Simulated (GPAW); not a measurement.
Records of electronic-structure calculations.

```xyz
17
Lattice="9.000 0.000 0.000 0.000 9.000 0.000 0.000 0.000 38.489" Properties=species:S:1:pos:R:3 subject="Ballistic transport through a Nb chain with one O atom in line, from relaxation to T(E)" method="GPAW LCAO, PAW setups; Landauer transmission from Green's functions with principal layers (ASE), zero bias (and 2 further levels or steps)" program="GPAW 26.7.0" settings_of_one_run="DZP basis, PBE, grid spacing 0.18 Å, smearing width 0.1 eV, energies (-2, 2, 0.025) eV, broadening 0.0001 eV, 1×1×2 SCF mesh, 10 k-points along the leads, period 11.75 Å, temperature 300 K, bias (0.1, 0.2, 0.5, 1, 1.5, 2) V" cost="7 runs, 53 min in all on 1 thread of Arm Neoverse V1, shared host (the runs of this entry)" notes="The leads kept an estimated spacing and the cell its length, so the junction may be under some tension or compression. The geometry comes from the orbital basis, which tends to overbind, and kept the symmetry of the start, so a structure of lower symmetry may lie lower. The run had no spin polarisation, so a magnetic state, which chains and small molecules with open shells often have, wasn’t tested. The currents use the zero-bias T(E) throughout, which holds only while the bias is small against the distance to the nearest feature." conductance="0.808 G₀" transmission_at_the_fermi_level_mean_of_the_spins="0.810" thermopower="5.84 μV/K"
Nb    4.500    4.500    1.175
Nb    4.500    4.500    3.525
Nb    4.500    4.500    5.875
Nb    4.500    4.500    8.225
Nb    4.500    4.500   10.575
Nb    4.500    4.500   12.925
Nb    4.500    4.500   15.275
Nb    4.500    4.500   17.363
O     4.500    4.500   19.244
Nb    4.500    4.500   21.126
Nb    4.500    4.500   23.214
Nb    4.500    4.500   25.564
Nb    4.500    4.500   27.914
Nb    4.500    4.500   30.264
Nb    4.500    4.500   32.614
Nb    4.500    4.500   34.964
Nb    4.500    4.500   37.314
```

[Logs are printed without paths, hosts, clocks, repeated set-up lines and the standing remarks that a program may print on its own settings, such as how far it seeks lower states.]

[Hosts, paths, dates, database ids (printed as entryN), source tags and the programs' standing remarks are cut or masked in the printed files.]
